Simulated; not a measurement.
# How the conductance of NiSi2/Si/NiSi2 changes with thickness, part 6 of 6

How fast does the current through NiSi2/Si/NiSi2 fall with each added layer? Both electrodes are NiSi2 fluorite(111); the barrier is Si diamond(111) (whole bilayers). In the first transport cell, after relaxation, the nearest pair of electrode and barrier is Si–Si at 2.36 Å, along the normal, at the lower face and Si–Si at 2.36 Å, along the normal, at the upper one. All share a net of side 3.84 Å, which strains the lower electrode by +0.0 % and the barrier by -0.7 %, against typed lattice constants near PBE's. The first steps treat the bulk electrodes alone.

PBE DFT, plane waves, PAW files (the session's first sound run).

So far, transmission at the Fermi level (a spin, zone mean): step 4 (the open system: T(E)) 0.100; step 5 (conductance on a fine mesh, atomic planes in the barrier 4, gap between the …) 0.189; step 6 (conductance, 56 atoms) 0.119; step 7 (conductance, atomic planes in the barrier 8, gap between the electrodes 15.03 Å) 0.0767; step 8 (conductance, atomic planes in the barrier 12, gap between the electrodes 21.38 Å) 0.0218. Also channels of the lower lead: step 4 1.16; step 6 1.06.

## 9. Conductance, atomic planes in the barrier 14, gap between the electrodes 24.55 Å

Level of this step: PBE DFT, plane waves, PAW files; ballistic transmission by layer matching between semi-infinite leads.

System of this step: NiSi2/Si/NiSi2. The cell holds 64 atoms: 48 Si and 16 Ni. Cell: a = 3.840 Å, b = 3.840 Å, c = 89.284 Å, α = 90.0°, β = 90.0°, γ = 120.0°. Regions: left electrode, 25 atoms (17 Si and 8 Ni); barrier, 14 atoms (14 Si); right electrode, 25 atoms (17 Si and 8 Ni). Vacuum lies along c.

Barrier layers are added or taken out in the middle, and the relaxed faces stay.

input.yaml

```yaml
crystal:
  lattice:
    - [3.84, 0.0, 0.0]
    - [-1.92, 3.3255375505, 0.0]
    - [0.0, 0.0, 89.2838656206]
  atoms:
    - { symbol: Si, position: [0.0, 0.0, 0.0784016233] }
    - { symbol: Si, position: [0.66666667, 0.33333333, 0.095893219] }
    - { symbol: Ni, position: [0.0, 0.0, 0.1048591684] }
    - { symbol: Si, position: [0.33333333, 0.66666667, 0.1138251177] }
    - { symbol: Si, position: [0.0, 0.0, 0.1313167134] }
    - { symbol: Ni, position: [0.33333333, 0.66666667, 0.1402826628] }
    - { symbol: Si, position: [0.66666667, 0.33333333, 0.1492486122] }
    - { symbol: Si, position: [0.33333333, 0.66666667, 0.1667402078] }
    - { symbol: Ni, position: [0.66666667, 0.33333333, 0.1757061572] }
    - { symbol: Si, position: [0.0, 0.0, 0.1846721066] }
    - { symbol: Si, position: [0.66666667, 0.33333333, 0.2021637023] }
    - { symbol: Ni, position: [0.0, 0.0, 0.2111296516] }
    - { symbol: Si, position: [0.33333333, 0.66666667, 0.220095601] }
    - { symbol: Si, position: [0.0, 0.0, 0.2375871967] }
    - { symbol: Ni, position: [0.33333333, 0.66666667, 0.2465531461] }
    - { symbol: Si, position: [0.66666667, 0.33333333, 0.2555190955] }
    - { symbol: Si, position: [0.33333333, 0.66666667, 0.2730106911] }
    - { symbol: Ni, position: [0.66666667, 0.33333333, 0.2819766405] }
    - { symbol: Si, position: [0.0, 0.0, 0.2909425899] }
    - { symbol: Si, position: [0.66666667, 0.33333333, 0.3084341855] }
    - { symbol: Ni, position: [0.0, 0.0, 0.3174001349] }
    - { symbol: Si, position: [0.33333333, 0.66666667, 0.3263660843] }
    - { symbol: Si, position: [0.0, 0.0, 0.34385768] }
    - { symbol: Ni, position: [0.33333333, 0.66666667, 0.3528236294] }
    - { symbol: Si, position: [0.66666667, 0.33333333, 0.362509381] }
    - { symbol: Si, position: [0.66666667, 0.33333333, 0.3889276208] }
    - { symbol: Si, position: [0.0, 0.0, 0.3978131832] }
    - { symbol: Si, position: [0.0, 0.0, 0.4243958679] }
    - { symbol: Si, position: [0.33333333, 0.66666667, 0.4333713604] }
    - { symbol: Si, position: [0.33333333, 0.66666667, 0.459954042] }
    - { symbol: Si, position: [0.66666667, 0.33333333, 0.4689295345] }
    - { symbol: Si, position: [0.66666667, 0.33333333, 0.4955122162] }
    - { symbol: Si, position: [0.0, 0.0, 0.5044877086] }
    - { symbol: Si, position: [0.0, 0.0, 0.5310703903] }
    - { symbol: Si, position: [0.33333333, 0.66666667, 0.5400458828] }
    - { symbol: Si, position: [0.33333333, 0.66666667, 0.5666285644] }
    - { symbol: Si, position: [0.66666667, 0.33333333, 0.5756040569] }
    - { symbol: Si, position: [0.66666667, 0.33333333, 0.6021867386] }
    - { symbol: Si, position: [0.0, 0.0, 0.611072332] }
    - { symbol: Si, position: [0.0, 0.0, 0.6374905965] }
    - { symbol: Ni, position: [0.33333333, 0.66666667, 0.6471763706] }
    - { symbol: Si, position: [0.66666667, 0.33333333, 0.65614232] }
    - { symbol: Si, position: [0.33333333, 0.66666667, 0.6736339157] }
    - { symbol: Ni, position: [0.66666667, 0.33333333, 0.6825998651] }
    - { symbol: Si, position: [0.0, 0.0, 0.6915658145] }
    - { symbol: Si, position: [0.66666667, 0.33333333, 0.7090574101] }
    - { symbol: Ni, position: [0.0, 0.0, 0.7180233595] }
    - { symbol: Si, position: [0.33333333, 0.66666667, 0.7269893089] }
    - { symbol: Si, position: [0.0, 0.0, 0.7444809045] }
    - { symbol: Ni, position: [0.33333333, 0.66666667, 0.7534468539] }
    - { symbol: Si, position: [0.66666667, 0.33333333, 0.7624128033] }
    - { symbol: Si, position: [0.33333333, 0.66666667, 0.779904399] }
    - { symbol: Ni, position: [0.66666667, 0.33333333, 0.7888703484] }
    - { symbol: Si, position: [0.0, 0.0, 0.7978362977] }
    - { symbol: Si, position: [0.66666667, 0.33333333, 0.8153278934] }
    - { symbol: Ni, position: [0.0, 0.0, 0.8242938428] }
    - { symbol: Si, position: [0.33333333, 0.66666667, 0.8332597922] }
    - { symbol: Si, position: [0.0, 0.0, 0.8507513878] }
    - { symbol: Ni, position: [0.33333333, 0.66666667, 0.8597173372] }
    - { symbol: Si, position: [0.66666667, 0.33333333, 0.8686832866] }
    - { symbol: Si, position: [0.33333333, 0.66666667, 0.8861748823] }
    - { symbol: Ni, position: [0.66666667, 0.33333333, 0.8951408316] }
    - { symbol: Si, position: [0.0, 0.0, 0.904106781] }
    - { symbol: Si, position: [0.66666667, 0.33333333, 0.9215983767] }
kpoints:
  mp_grid: { grid: [8, 8, 1] }
scf:
  occupations: { method: fermi_dirac, width: 0.1 }
  max_iter: 150
hamiltonian:
  xc: pbe
output:
  transmission:
    kmesh: [24, 24]
    e_range: [-0.26, 0.27]
    de: 0.0375
    leads: [[10, 13], [50, 53]]
```

The run is started by

```
dft run input.yaml --threads 8 --pin off --max-ram 24576MiB --backend cpu --events-out ev --progress --plain --runs-dir out
```

Numbers of over 12 decimals in the logs are rounded to 6 here.

The program printed:

```text
[...]
Crystal: 64 atoms, lattice volume = 1140.161 Å³
Basis set: ecut = 420 eV, 22211 PW (Γ)
Bands: 304, of which v1, the nominal top of the filled ones, is band 240 counted from 1 (239 counted from 0)
Symmetry: 12 space group operations
[...]
k-points: 10 of 64
[...]
channels       : 1.060764e0 a spin
[...]
slowest decay  : 0.0360 /Å at (0.2083, 0.1667)
[...]
filled         : 20.3 meV under the level at which it is neutral
    channels       : 1.060764e0 a spin
[...]
slowest decay  : 0.0360 /Å at (0.2083, 0.1667)
  junction   : crystal 0 to crystal 1, 20.43 to 68.85 Å
    transmission   : 1.055025e-2 a spin
[...]
resistance     : 1.3963e-1 Ω µm² beyond half of each lead's own
[key lines of the parts left out:]
SCF converged after 12 iterations
Free energy (F): -123968.305278 eV
Fermi energy:    8.293290 eV
```

Wall time 3.6 min (8 threads of Arm Neoverse V2, shared host); peak memory 14 GiB.

One spin. Table of transmission, zone mean by energy, zero at the Fermi level:

| energy (eV) | transmission, zone mean |
| --- | --- |
| -0.260 | 0.00730 |
| -0.223 | 0.00612 |
| -0.185 | 0.00801 |
| -0.147 | 0.0179 |
| -0.110 | 0.0171 |
| -0.072 | 0.0146 |
| -0.035 | 0.0136 |
| 0.003 | 0.0106 |
| 0.040 | 0.00883 |
| 0.077 | 0.00749 |
| 0.115 | 0.00379 |
| 0.152 | 0.00386 |
| 0.190 | 0.00397 |
| 0.228 | 0.00312 |
| 0.265 | 0.00335 |

G = 7.1e12 S/m² (1/G = 0.141 Ω µm²), 0.57 times the step before of this kind, a change inside the error estimates. The largest error estimate is 178 %, from the leads' potential steps. In the worse lead the potential repeats within 9 meV, which the program lets pass, though it still puts 178 % of error on the junction's conductance through them.

## 10. The series together

Times are for 8 threads of Arm Neoverse V2, shared host. The series side by side:

| no. | gap between the electrodes (Å) | junction conductance (S/m²) | resistance-area product beyond the leads (Ω um²) | time | memory (GiB) |
| --- | --- | --- | --- | --- | --- |
| 1 | 8.68 | 1.13e14 | 0.007293 | 2.3 min | 10 |
| 2 | 11.85 | 7.31e13 | 0.01210 | 3.1 min | 11 |
| 3 | 15.03 | 4.38e13 | 0.02126 | 3.3 min | 12 |
| 4 | 21.38 | 1.24e13 | 0.07895 | 3.6 min | 13 |
| 5 | 24.55 | 7.08e12 | 0.1396 | 3.6 min | 14 |

The runs together. The transmission, zone mean by energy, zero at the Fermi level:

| energy (eV) | 8.68 | 11.85 | 15.03 | 21.38 | 24.55 |
| --- | --- | --- | --- | --- | --- |
| -0.260 | 0.152 | 0.0998 | 0.0543 | 0.0139 | 0.00730 |
| -0.223 | 0.163 | 0.112 | 0.0519 | 0.0116 | 0.00612 |
| -0.185 | 0.167 | 0.123 | 0.0790 | 0.0161 | 0.00801 |
| -0.147 | 0.169 | 0.119 | 0.0901 | 0.0371 | 0.0179 |
| -0.110 | 0.170 | 0.121 | 0.0994 | 0.0324 | 0.0171 |
| -0.072 | 0.175 | 0.132 | 0.0851 | 0.0276 | 0.0146 |
| -0.035 | 0.189 | 0.139 | 0.0760 | 0.0218 | 0.0136 |
| 0.003 | 0.189 | 0.119 | 0.0767 | 0.0218 | 0.0106 |
| 0.040 | 0.179 | 0.108 | 0.0643 | 0.0135 | 0.00883 |
| 0.077 | 0.183 | 0.0989 | 0.0438 | 0.0179 | 0.00749 |
| 0.115 | 0.204 | 0.102 | 0.0518 | 0.00856 | 0.00379 |
| 0.152 | 0.193 | 0.115 | 0.0577 | 0.00947 | 0.00386 |
| 0.190 | 0.206 | 0.112 | 0.0628 | 0.0104 | 0.00397 |
| 0.228 | 0.195 | 0.116 | 0.0528 | 0.00795 | 0.00312 |
| 0.265 | 0.206 | 0.119 | 0.0557 | 0.00865 | 0.00335 |

## 11. Decay with thickness

This step: Fit of the logarithm of the conductance against the barrier's thickness, from PBE DFT, plane waves, PAW files.

No new run: the logarithm is fitted against the thickness.

Numbers from this step:

| Item | Value |
| --- | --- |
| decay constant of the conductance | 0.18 Å⁻¹ |
| r.m.s. misfit of ln G | 0.06 |

From the end points alone, β = ln(1.13e+14 / 7.08e+12) / 15.87 Å = 2.77 / 15.87 Å = 0.17 Å⁻¹. One end point carries an error estimate of 178 %; a factor of 2.8 on it would move β by 0.06 Å⁻¹.

## 12. What came out

```yaml
1_g_at_8p68_a_gap: 0.00888 Ω um²
1_g_at_24p6_a_gap: 0.141 Ω um²
decay_constant_beta: 0.18 Å⁻¹
```

**Reading.** A fit of ln G against d gives β = 0.18 Å⁻¹, and step by step the slopes are 0.14, 0.16, 0.20 and 0.18 Å⁻¹. They differ by more than a fifth, so the fit is an average; how much of this is a real bend and how much error of the runs wasn't traced. At the Fermi level the layers of the barrier in the wide-window run (6 planes) hold from 0.057 to 0.12 states an eV and atom: none is empty there, through tails of the electrodes' states or through bands of its own. The program's largest error estimate on these conductances is 178 %, from the leads' potential steps, in the run that gave 7.1e12 S/m², so that value may be off by a large factor, and what is derived from it shares the doubt. No spin-orbit coupling, phonons, disorder or image charges enter; the interfaces are ordered, one cell wide and lattice-matched by strain. Semilocal gaps are too small, which can bring a band edge of the barrier nearer to the Fermi level than it is.

[Logs are printed without paths, hosts, clocks, repeated set-up lines and the standing remarks that a program may print on its own settings, such as how far it seeks lower states.]

[Hosts, paths, dates, database ids (printed as entryN), source tags and the programs' standing remarks are cut or masked in the printed files.]
